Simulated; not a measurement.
## GaSb (model cell, started as rocksalt type): phonon inputs changed

Which inputs matter for the phonons of GaSb (model cell, started as rocksalt type), and which break the run?

Calculated with an electronic-structure code; DFT LDA, scalar-relativistic, plane waves, PAW; PAW set soft_1.

The structure was built from a prototype and need not be the compound's stable phase.

## 1. The starting structure

Symmetry: Fm-3m, No. 225, cubic system. The conventional cell has a = 5.646 Å, b = 5.646 Å, c = 5.646 Å, α = 90.00°, β = 90.00°, γ = 90.00°. Ga has 6 Sb at 2.82 Å nearest. Nearest to Sb lie 6 Ga at 2.82 Å. Farther neighbours are not listed.

As a file:

```cif
data_structure
_symmetry_space_group_name_H-M 'Fm-3m'
_symmetry_Int_Tables_number 225
_cell_length_a 5.6459
_cell_length_b 5.6459
_cell_length_c 5.6459
_cell_angle_alpha 90.000
_cell_angle_beta 90.000
_cell_angle_gamma 90.000
_cell_volume 179.97
loop_
_atom_site_label
_atom_site_type_symbol
_atom_site_symmetry_multiplicity
_atom_site_Wyckoff_symbol
_atom_site_fract_x
_atom_site_fract_y
_atom_site_fract_z
_atom_site_occupancy
Ga1 Ga 4 a 0.00000 0.00000 0.00000 1
Sb1 Sb 4 b 0.50000 0.00000 0.00000 1
```

## 2. Linear response at the zone centre

The cell comes from relaxations at this level that are not shown. The zone centre comes first: it holds the modes that light can see, as far as symmetry allows. No field response is asked, since the mesh shows no gap.

input.yaml reads:

```yaml
crystal:
  lattice:
    - [0.0, 2.8229382113, 2.8229382113]
    - [2.8229382113, 0.0, 2.8229382113]
    - [2.8229382113, 2.8229382113, 0.0]
  atoms:
    - { symbol: Ga, position: [0.0, 0.0, 0.0] }
    - { symbol: Sb, position: [0.5, 0.5, 0.5] }
kpoints:
  mp_grid: { grid: [12, 12, 12] }
hamiltonian:
  xc: lda
  pseudopotentials: { kind: paw, paw: { folder: soft_1 }, xc_functional: pbe }
scf:
  occupations: { method: methfessel_paxton, width: 0.2 }
output:
  eigenvalues: true
phonons:
  method: dfpt
```

Launch:

```console
dft run input.yaml --threads 4 --pin off --max-ram 10240MiB --backend cpu --events-out ev --progress --plain --runs-dir out
```

Numbers of over 12 decimals in the logs are rounded to 6 here.

The log of the run:

```text
Engine: dft, x86_64-unknown-linux-gnu
Pseudopotentials: kind: paw
Pseudopotential: Ga, paw, valence charge 13, recommended cutoff 420 eV (normal), soft_1/Ga.paw
Pseudopotential: Sb, paw, valence charge 15, recommended cutoff 420 eV (normal), soft_1/Sb.paw
Functional definition: SPW92
  exchange = slater_x
  correlation = pw_c
Crystal: 2 atoms, lattice volume = 44.992 Å³
Basis set: ecut = 420 eV, 893 PW (Γ), exchange–correlation on 54×54×54 points (8 copies of the dense FFT grid, shifted against one another)
Bands: 18, of which v1, the nominal top of the filled ones, is band 14 counted from 1 (13 counted from 0)
Symmetry: 48 space group operations
k-points: 163 of 1728 (irreducible under 8 space group operations, time reversal used)
Non-local potential: Ga, projectors of the file, l = 0: 2, l = 1: 2, l = 2: 3, l = 3: 1
Non-local potential: Sb, projectors of the file, l = 0: 2, l = 1: 2, l = 2: 2, l = 3: 1
PAW form: soft (Blöchl's): semilocal exchange-correlation on the pseudo side does not see the compensation charge
PAW frozen core: Ga, regenerated for the run's functional, and the local potential with it (the file was generated under x = pbe(κ = 0.804, μ = 0.219515), c = pbe(β = 0.066725))
PAW frozen core: Sb, regenerated for the run's functional, and the local potential with it (the file was generated under x = pbe(κ = 0.804, μ = 0.219515), c = pbe(β = 0.066725))
PAW one-centre angular grid: Ga, 590 points (default); XC on 64 Gauss nodes
PAW one-centre angular grid: Sb, 590 points (default); XC on 64 Gauss nodes
Initial density: superposition of atomic densities (chi_scale 0.1, normalization cell, long waves kept (reshape's long-wave potential 0.00 eV rms))
Initial wavefunctions: pseudopotential atomic-orbital guess
Functional: x = slater, c = lda
SCF iter   1: F=—  HF=-10042.864884 eV  |F-HF|=—  |Δ(HF+E_count)|=         —  Δρ=2.36e-2  dr2=1.89e-1  ethr=3.10e-3  ⟨swp⟩=5.3  Hψ=14229  notcnv=0
preconditioner: auto → Kerker (q_TF=auto, 2.521 Å⁻¹)  [metal: Δε(μ)=0.027 eV  Ē_g=21.228 eV  σ=0.200 eV  W_gap=0.12  n_scr=14 (ndim 8)  ℏωp=29.3 eV  f_vac=0.000  D(μ)=1.36/eV (n_scr^D=14)]
SCF iter   2: F=—  HF=-10042.825921 eV  |F-HF|=—  |Δ(HF+E_count)|=   3.90e-2  S|Δr|=    0.00e0  Δρ=1.43e-2  dr2=6.58e-2  ethr=6.77e-4  ⟨swp⟩=2.3  Hψ=5893  notcnv=0
SCF iter   3: F=—  HF=-10042.810338 eV  |F-HF|=—  |Δ(HF+E_count)|=   1.56e-2  S|Δr|=    0.00e0  Δρ=2.32e-3  dr2=2.81e-3  ethr=2.35e-4  ⟨swp⟩=2.3  Hψ=3935  notcnv=0
SCF iter   4: F=—  HF=-10042.810218 eV  |F-HF|=—  |Δ(HF+E_count)|=   1.20e-4  S|Δr|=    0.00e0  Δρ=7.29e-4  dr2=2.83e-4  ethr=1.00e-5  ⟨swp⟩=2.1  Hψ=4837  notcnv=0
SCF iter   5: F=—  HF=-10042.810368 eV  |F-HF|=—  |Δ(HF+E_count)|=   1.50e-4  S|Δr|=    0.00e0  Δρ=6.42e-4  dr2=1.16e-4  ethr=1.01e-6  ⟨swp⟩=2.0  Hψ=4420  notcnv=0
SCF iter   6: F=—  HF=-10042.810232 eV  |F-HF|=—  |Δ(HF+E_count)|=   1.35e-4  S|Δr|=    0.00e0  Δρ=1.56e-4  dr2=8.30e-6  ethr=4.13e-7  ⟨swp⟩=2.0  Hψ=4234  notcnv=0
SCF iter   7: F=—  HF=-10042.810238 eV  |F-HF|=—  |Δ(HF+E_count)|=   6.05e-6  S|Δr|=    0.00e0  Δρ=5.11e-5  dr2=1.79e-6  ethr=2.96e-8  ⟨swp⟩=2.0  Hψ=5038  notcnv=0
SCF iter   8: F=—  HF=-10042.810240 eV  |F-HF|=—  |Δ(HF+E_count)|=   1.69e-6  S|Δr|=    0.00e0  Δρ=7.99e-6  dr2=3.26e-8  ethr=6.39e-9  ⟨swp⟩=2.0  Hψ=5227  notcnv=0
SCF iter   9: F=—  HF=-10042.810240 eV  |F-HF|=—  |Δ(HF+E_count)|=   3.27e-9  S|Δr|=    0.00e0  Δρ=1.63e-6  dr2=1.80e-9  ethr=1.16e-10  ⟨swp⟩=2.0  Hψ=5241  notcnv=0
SCF iter  10: F=—  HF=-10042.810240 eV  |F-HF|=—  |Δ(HF+E_count)|=  4.73e-10  S|Δr|=    0.00e0  Δρ=3.14e-7  dr2=3.15e-11  ethr=6.43e-12  ⟨swp⟩=2.0  Hψ=4422  notcnv=0
SCF iter  11: F=-10042.810240 eV  HF=-10042.810240 eV  |F-HF|=3.64e-12  |Δ(HF+E_count)|=  7.28e-12  S|Δr|=    0.00e0  Δρ=3.75e-8  dr2=4.26e-13  ethr=1.00e-12  ⟨swp⟩=6.0  Hψ=13423  notcnv=0
SCF 1 converged in 11 iterations: F = -10042.810240 eV  dr2 = 4.26e-13
  greatest PAW one-centre occupation: 0.996 electrons in one spin orbital (limit 2), on the Sb atom at site 1 (counted from 0), in its partial waves of l = 2
DFPT response loops at Γ: preconditioner auto → Kerker (q_TF=auto, 2.521 Å⁻¹) (partly filled bands, converged f_vac=0.000); β = 1.00, the filter's whole step (`scf.mixing.beta` (0.50) is not read by the response loops under this deck's `scf.mixing.preconditioner`; to damp them name `kerker` or `kerker_dos`, under which they read `scf.mixing.beta`, and type it under 1.00, their step now; both keys bind the ground state too); Broyden in place of MSR1
SCF converged after 11 iterations
Stability not checked: this state was not tested for a lower state beside it, because cold or Methfessel-Paxton smearing, or corrected tetrahedra, fill the levels in a way that the test cannot read (fill_not_monotonic; see scf.lower_state_search)
Free energy (F): -10042.810240 eV
Harris-Foulkes:  -10042.810240 eV  (|F-HF|=3.64e-12)
Internal energy: -10042.809418 eV  (E = F + TS)
E sigma→0 (E₀):  -10042.810035 eV
Entropy (-TS):   -0.000822 eV (-0.411 meV/atom)
Fermi energy:    10.667603 eV
--- Per-component energies (eV) ---
  E_band       = -179.044199
  E_kinetic    = 277.513500
  E_local      = -2769.835869  (includes V_loc(G=0)·N_el)
  E_nonlocal   = 300.012279
  E_hartree    = 1462.579686
  E_xc         = -162.899968
  E_vxc        = -149.241176  (∫ρ·V_xc dr)
  E_paw        = -6306.865360  (= ΣΔE_a)
  E_vpaw       = -762.652219  (= ΣTr[D̂ρ^β])
  E_aug_tail   = -0.000060  (compensation charges beyond the density's cutoff)
  E_ewald      = -2845.600917
  E_core_change = 2.287292  (= ΣΔE_core)
  E_smearing   = -0.000822  (= −TS)
  E_closure    = -0.000000  (closes the sum)
  Σ components = -10042.810240   (vs F -10042.810240, Δ=0.00e0)
--- Band table (eV; the first three rows and the last of 163) ---
  k-point 0: bands = [... 10 lower, -1.7380, 10.7897, 10.7897, 10.7897, 10.8681, 17.0486, 17.0486, 17.0486]
  k-point 1: bands = [... 10 lower, -1.6446, 9.3150, 10.7856, 10.7856, 12.0806, 16.5070, 16.5070, 16.6517]
  k-point 2: bands = [... 10 lower, -1.3657, 7.7154, 10.7885, 10.7885, 12.8535, 15.5076, 15.5076, 15.9656]
  k-point 162: bands = [... 10 lower, 1.9221, 4.5904, 6.2963, 6.2963, 12.9697, 14.0757, 17.5482, 17.5482]
--- Phonons (Γ-DFPT): 2 representative perturbations + reference, on 163 of 1728 k-points (Σ response iterations 6) ---
  k mesh reduced under 8 symmetry operations, with k and −k counted as one. Each operation leaves every solved perturbation unchanged. A smaller set is not used because it would not reduce the number of displacements times k-points to solve
  ASR residual: 4.778e-5 → 0.000e0 eV/Å²; symmetrization residual: 2.159e-5 eV/Å²
  ASR residual per site (eV/Å²): 4.78e-5 2.61e-5
  Γ frequencies (cm⁻¹): 0.00 0.00 0.00 121.49 121.49 121.49
  non-analytic LO–TO correction: not included (Born effective charges unavailable; polar crystals: no LO–TO splitting at Γ)
```

Elapsed: 7.5 s, on 4 threads of Intel Xeon Platinum 8375C at 2.90GHz (Ice Lake), shared host; peak memory 0.92 GiB; 26 s of CPU time.

This step gave:

- volume per atom: 22.50 Å³
- gap on the k-mesh: 0 eV
- sum-rule residual before enforcement: 4.78e-5 eV/Å²
- point group: m-3m
- highest optical mode at the zone centre (no LO-TO term): 121.5 cm⁻¹
- lowest optical zone-centre mode: 121.5 cm⁻¹

Patterns of degenerate modes are one choice out of their space. Modes at Γ, with each element's share of the kinetic energy:

```tsv
mode	frequency (cm⁻¹)	symmetry	Ga %	Sb %
1	0.0	acoustic	36	64
2	0.0	acoustic	36	64
3	0.0	acoustic	36	64
4	121.5	T1u	64	36
5	121.5	T1u	64	36
6	121.5	T1u	64	36
```

Displacements in mode 6 (121.5 cm⁻¹), the largest set to 1:
```
Ga1  0.00  0.51  1.00
Sb2  0.00 -0.29 -0.57
```

Before it was imposed, the acoustic sum rule was missed by 4.8e-5 eV/Å². Small misses are needed for a sound result but don't prove that mesh and cutoff are converged. The lowest optical mode is real, 121 cm⁻¹.

## 3. The dispersion

Stability and thermal properties need the whole zone. Linear response on a 4×4×4 q mesh gives force constants as far as a supercell of that size would.

Changes to input.yaml since step 2:

```diff
@@ -19 +19,8 @@
   method: dfpt
+  qmesh: [4, 4, 4]
+  temperatures: { t_max: 1000, t_step: 50 }
+  qpath:
+    path:
+      - [[0.0, 0.0, 0.0], [0.5, 0.0, 0.5], [0.625, 0.25, 0.625]]
+      - [[0.375, 0.375, 0.75], [0.0, 0.0, 0.0], [0.5, 0.5, 0.5], [0.5, 0.25, 0.75], [0.5, 0.0, 0.5]]
+    npoints: 10
```

The log of the run:

```text
[...]
Crystal: 2 atoms, lattice volume = 44.992 Å³
Basis set: ecut = 420 eV, 893 PW (Γ), exchange–correlation on 54×54×54 points (8 copies of the dense FFT grid, shifted against one another)
Bands: 18, of which v1, the nominal top of the filled ones, is band 14 counted from 1 (13 counted from 0)
Symmetry: 48 space group operations
k-points: 72 of 1728
[...]
SCF iter   1: F=—  HF=-10042.864805 eV  |F-HF|=—  |Δ(HF+E_count)|=         —  Δρ=2.36e-2  dr2=1.89e-1  ethr=3.10e-3  ⟨swp⟩=5.2  Hψ=6318  notcnv=0
[...]
SCF iter  11: F=-10042.810240 eV  HF=-10042.810240 eV  |F-HF|=1.82e-12  |Δ(HF+E_count)|=  9.09e-12  S|Δr|=    0.00e0  Δρ=3.63e-8  dr2=4.04e-13  ethr=1.00e-12  ⟨swp⟩=6.0  Hψ=5867  notcnv=0
SCF 1 converged in 11 iterations: F = -10042.810240 eV  dr2 = 4.04e-13
[...]
iter 1 solved again at ethr=2.14e-7 eV; its pass at ethr=3.10e-3 eV (dr2=5.99e-5 eV) is discarded
SCF iter   1: F=—  HF=-10042.810238 eV  |F-HF|=—  |Δ(HF+E_count)|=         —  Δρ=7.69e-7  dr2=2.47e-10  ethr=2.14e-7  ⟨swp⟩=3.2  Hψ=10008  notcnv=0
eigensolver tolerance schedule: the retry pair's looser diagonalisation over-reported the residual by 242242.63 of it (diagonalisation noise at an unbounded share of the residual, at the tolerance the schedule requests for it); recorded, not acted on — ethr = c·dr2/N_el stays at c = 1.0e-1
[...]
SCF iter   2: F=—  HF=-10042.810240 eV  |F-HF|=—  |Δ(HF+E_count)|=   1.90e-6  S|Δr|=    0.00e0  Δρ=3.82e-7  dr2=3.88e-11  ethr=1.00e-12  ⟨swp⟩=4.1  Hψ=3852  notcnv=0
[...]
SCF iter   4: F=-10042.810240 eV  HF=-10042.810240 eV  |F-HF|=7.28e-12  |Δ(HF+E_count)|=  1.82e-12  S|Δr|=    0.00e0  Δρ=1.59e-7  dr2=9.72e-12  ethr=1.00e-12  ⟨swp⟩=2.0  Hψ=2582  notcnv=0
SCF 2 converged in 4 iterations: F = -10042.810240 eV  dr2 = 9.72e-12
phonons: the bands overlap, so this run is a metal and interpolates without the dipole-dipole term. If the crystal is really an insulator or semiconductor, its LO-TO splitting is missing
NSCF: frozen V_eff on 72 k-points
[...]
DFPT response loops at q = (0, 0, 0) (fractional): preconditioner auto → Kerker (q_TF=auto, 2.521 Å⁻¹) (partly filled bands, converged f_vac=0.000); β = 1.00, the filter's whole step (`scf.mixing.beta` (0.50) is not read by the response loops under this deck's `scf.mixing.preconditioner`; to damp them name `kerker` or `kerker_dos`, under which they read `scf.mixing.beta`, and type it under 1.00, their step now; both keys bind the ground state too); Broyden in place of MSR1
[...]
SCF converged after 11 iterations
[...]
Free energy (F): -10042.810240 eV
[...]
Internal energy: -10042.809418 eV  (E = F + TS)
E sigma→0 (E₀):  -10042.810035 eV
Entropy (-TS):   -0.000822 eV (-0.411 meV/atom)
Fermi energy:    10.667603 eV
[...]
--- Band table (eV; the first three rows and the last of 72) ---
  k-point 0: bands = [... 10 lower, -1.7380, 10.7897, 10.7897, 10.7897, 10.8681, 17.0486, 17.0486, 17.0486]
  k-point 1: bands = [... 10 lower, -1.6446, 9.3150, 10.7856, 10.7856, 12.0806, 16.5070, 16.5070, 16.6517]
  k-point 2: bands = [... 10 lower, -1.3657, 7.7154, 10.7885, 10.7885, 12.8535, 15.5076, 15.5076, 15.9656]
  k-point 71: bands = [... 10 lower, 1.9221, 4.5904, 6.2963, 6.2963, 12.9697, 14.0757, 17.5482, 17.5482]
--- Phonons (Γ-DFPT): 2 representative perturbations + reference (Σ response iterations 6) ---
  ASR residual: 4.796e-5 → 0.000e0 eV/Å²; symmetrization residual: 2.289e-5 eV/Å²
  ASR residual per site (eV/Å²): 4.80e-5 2.87e-5
  Γ frequencies (cm⁻¹): 0.00 0.00 0.00 121.49 121.49 121.49
--- Phonons (arbitrary-q DFPT): 8 irreducible q on the 4×4×4 mesh ---
  q = [0.0000, 0.0000, 0.0000] (star 1, of the zone-centre solve; hermiticity 1.90e-5, symmetrization 6.32e-12): -0.00 0.00 0.00 121.49 121.49 121.49
  q = [0.0000, 0.0000, 0.2500] (star 8, 2 solved perturbations on 936 of 1728 k-point pairs; hermiticity 1.08e-5, symmetrization 6.97e-12): 41.55 41.55 82.37 99.86 99.86 115.60
[...]
q = [0.0000, 0.2500, 0.2500] (star 6, 4 solved perturbations in 1608 linear systems a pass and spin channel, the states on 510 of 1728 k-point pairs; hermiticity 8.41e-6, symmetrization 7.73e-13): 18.05 18.05 82.89 125.14 131.66 131.66
[...]
sum rule: each row above includes the acoustic sum rule's correction from the zone centre's row sums; it moved no ω² by more than (0.43 cm⁻¹)²
  mesh force constants: q→R imaginary residual 7.01e-18; ASR residual 4.796e-5 → 0.000e0 eV/Å²; symmetrization residual 4.885e-15 eV/Å²
  interpolated dispersion: 62 rows × 6 modes
  density of states and harmonic sums: on the 20×20×20 q-mesh, interpolated from the force constants of a 4×4×4 supercell (no non-analytic term)
  largest difference from the sums on the solved wave vectors: F 7.92e-3 eV, S 1.15e-5 and C_V 3.62e-6 eV/K
  zero-point energy: 0.035361 eV/cell   skipped modes (ω ≤ 0): 8, of them read as no rigid motion or as one in doubt: 5 (4.500e-3 modes/cell left out, lowest -10.35 cm⁻¹)   left out of the sums: 8.12e-4 of the cell's modes: C_V's classical limit lies that fraction below 3 k_B per atom; for a crystal, a wire or a layer, F and S can be off by more, and a phonons.interpolated_qmesh denser along its periods is the remedy for the sampling
```

It took 3.4 min on 4 threads; peak memory 3.7 GiB; 13 min of CPU time.

This step gave:

| Item | Value |
| --- | --- |
| sum-rule residual before enforcement | 4.80e-5 eV/Å² |
| lowest frequency on the path | -10.35 cm⁻¹ |
| highest frequency on the path or at a solved wavevector | 152.4 cm⁻¹ |
| lowest mode on the q mesh (acoustic modes at Γ apart) | 13.79 cm⁻¹ |

Frequencies (cm⁻¹) solved at each irreducible wavevector; negative means imaginary. Frequencies by wavevector, by row:

```tsv
q in reciprocal lattice units	star	mode 1	mode 2	mode 3	mode 4	mode 5	mode 6
0 0 0	1	0	0	0	121.5	121.5	121.5
0 0 0.25	8	41.5	41.5	82.4	99.9	99.9	115.6
0 0 -0.5	4	77.4	77.4	109.7	113.7	113.7	138.9
0 0.25 0.25	6	18.1	18.1	82.9	125.1	131.7	131.7
0 0.25 -0.5	24	51.8	76.2	76.7	124	131.2	146
0 0.25 -0.25	12	44.9	58.1	101.1	116.8	129.8	130.1
0 -0.5 -0.5	3	13.8	13.8	52	141.2	141.2	148.2
0.25 -0.5 -0.25	6	47.9	47.9	94.7	125.9	139.1	139.1
```

Symmetry leaves 8 wavevectors to solve. The lowest mode among them, the acoustic zeros apart, lies at q = (0, -0.5, -0.5) and is real, 13.8 cm⁻¹. Between them the interpolated path dips to 10i cm⁻¹.

## 4. Test: SCF threshold 1e-05 eV

The change under test: SCF threshold 1e-05 eV. Left out, the threshold of a response run is 1e-10 eV or tighter, since second derivatives need a tighter ground state than energies do; the typed value is looser. Against the base run the input also has a 2×2×2 q mesh and a cap on SCF iterations.

Changes to input.yaml since step 3:

```diff
@@ -15,2 +15,4 @@
   occupations: { method: methfessel_paxton, width: 0.2 }
+  max_iter: 50
+  convergence: { dr2_threshold: 1.0e-05 }
 output:
@@ -19,3 +21,3 @@
   method: dfpt
-  qmesh: [4, 4, 4]
+  qmesh: [2, 2, 2]
   temperatures: { t_max: 1000, t_step: 50 }
```

The log of the run:

```text
[...]
Crystal: 2 atoms, lattice volume = 44.992 Å³
Basis set: ecut = 420 eV, 893 PW (Γ), exchange–correlation on 54×54×54 points (8 copies of the dense FFT grid, shifted against one another)
Bands: 18, of which v1, the nominal top of the filled ones, is band 14 counted from 1 (13 counted from 0)
Symmetry: 48 space group operations
k-points: 72 of 1728
[...]
SCF iter   1: F=—  HF=-10042.864805 eV  |F-HF|=—  |Δ(HF+E_count)|=         —  Δρ=2.36e-2  dr2=1.89e-1  ethr=3.10e-3  ⟨swp⟩=5.2  Hψ=6318  notcnv=0
[...]
SCF iter   7: F=-10042.810239 eV  HF=-10042.810241 eV  |F-HF|=1.34e-6  |Δ(HF+E_count)|=   7.57e-6  S|Δr|=    0.00e0  Δρ=5.03e-5  dr2=1.71e-6  ethr=2.88e-8  ⟨swp⟩=11.5  Hψ=12266  notcnv=0
SCF 1 converged in 7 iterations: F = -10042.810239 eV  dr2 = 1.71e-6
[...]
SCF iter   2: F=-10042.810240 eV  HF=-10042.810240 eV  |F-HF|=3.34e-7  |Δ(HF+E_count)|=   4.19e-7  S|Δr|=    0.00e0  Δρ=3.08e-5  dr2=6.36e-7  ethr=6.12e-9  ⟨swp⟩=4.4  Hψ=4252  notcnv=0
SCF 2 converged in 2 iterations: F = -10042.810240 eV  dr2 = 6.36e-7
[...]
SCF converged after 7 iterations
[...]
Free energy (F): -10042.810239 eV
[...]
Internal energy: -10042.809420 eV  (E = F + TS)
E sigma→0 (E₀):  -10042.810035 eV
Entropy (-TS):   -0.000820 eV (-0.410 meV/atom)
Fermi energy:    10.667123 eV
[...]
--- Band table (eV; the first three rows and the last of 72) ---
  k-point 0: bands = [... 10 lower, -1.7384, 10.7891, 10.7891, 10.7891, 10.8676, 17.0483, 17.0483, 17.0483]
  k-point 1: bands = [... 10 lower, -1.6449, 9.3145, 10.7850, 10.7850, 12.0801, 16.5067, 16.5067, 16.6514]
  k-point 2: bands = [... 10 lower, -1.3660, 7.7149, 10.7880, 10.7880, 12.8531, 15.5074, 15.5074, 15.9653]
  k-point 71: bands = [... 10 lower, 1.9214, 4.5903, 6.2960, 6.2960, 12.9691, 14.0755, 17.5481, 17.5481]
[...]
ASR residual: 3.700e-2 → 0.000e0 eV/Å²; symmetrization residual: 2.363e-7 eV/Å²
  ASR residual per site (eV/Å²): 3.67e-3 3.70e-2
  Γ frequencies (cm⁻¹): 0.00 0.00 0.00 121.49 121.49 121.49
--- Phonons (arbitrary-q DFPT): 3 irreducible q on the 2×2×2 mesh ---
[...]
interpolated dispersion: 62 rows × 6 modes
[...]
zero-point energy: 0.035703 eV/cell   skipped modes (ω ≤ 0): 3   left out of the sums: 6.25e-5 of the cell's modes: C_V's classical limit lies that fraction below 3 k_B per atom; for a crystal, a wire or a layer, F and S can be off by more, and a phonons.interpolated_qmesh denser along its periods is the remedy for the sampling
```

Elapsed: 35 s, on 4 threads; peak memory 1.5 GiB.

This step gave:

| Property | Result |
| --- | --- |
| sum-rule residual before enforcement | 0.03700 eV/Å² |
| lowest frequency on the path | 0 cm⁻¹ |
| highest frequency on the path or at a solved wavevector | 148.2 cm⁻¹ |
| mean frequency | 96 cm⁻¹ |
| Debye temperature (second moment) | 193 K |
| logarithmic mean frequency | 85.8 cm⁻¹ |
| zero-point energy per atom | 17.85 meV |
| heat capacity at 300 K | 24.44 J/(mol atoms K) |
| vibrational entropy at 300 K | 47.34 J/(mol atoms K) |

Frequencies (cm⁻¹) solved at each irreducible wavevector; negative means imaginary. Frequencies by wavevector, by row:

```tsv
q in reciprocal lattice units	star	mode 1	mode 2	mode 3	mode 4	mode 5	mode 6
0 0 0	1	0	0	0	121.5	121.5	121.5
0 0 -0.5	4	77.4	77.4	109.7	113.7	113.7	138.9
0 -0.5 -0.5	3	13.8	13.8	52	141.2	141.2	148.2
```

Patterns of degenerate modes are one choice out of their space. The modes at Γ (shares of kinetic energy by element, %):

```tsv
mode	frequency (cm⁻¹)	symmetry	Ga %	Sb %
1	0.0	acoustic	36	64
2	0.0	acoustic	36	64
3	0.0	acoustic	36	64
4	121.5	T1u	64	36
5	121.5	T1u	64	36
6	121.5	T1u	64	36
```

With SCF threshold 1e-05 eV the modes at Γ move by less than 0.1 cm⁻¹.

(Part 1 of 2 ends here.)

[Logs are printed without paths, hosts, clocks, repeated set-up lines and the standing remarks that a program may print on its own settings, such as how far it seeks lower states.]

[Hosts, paths, dates, database ids (printed as entryN), source tags and the programs' standing remarks are cut or masked in the printed files.]
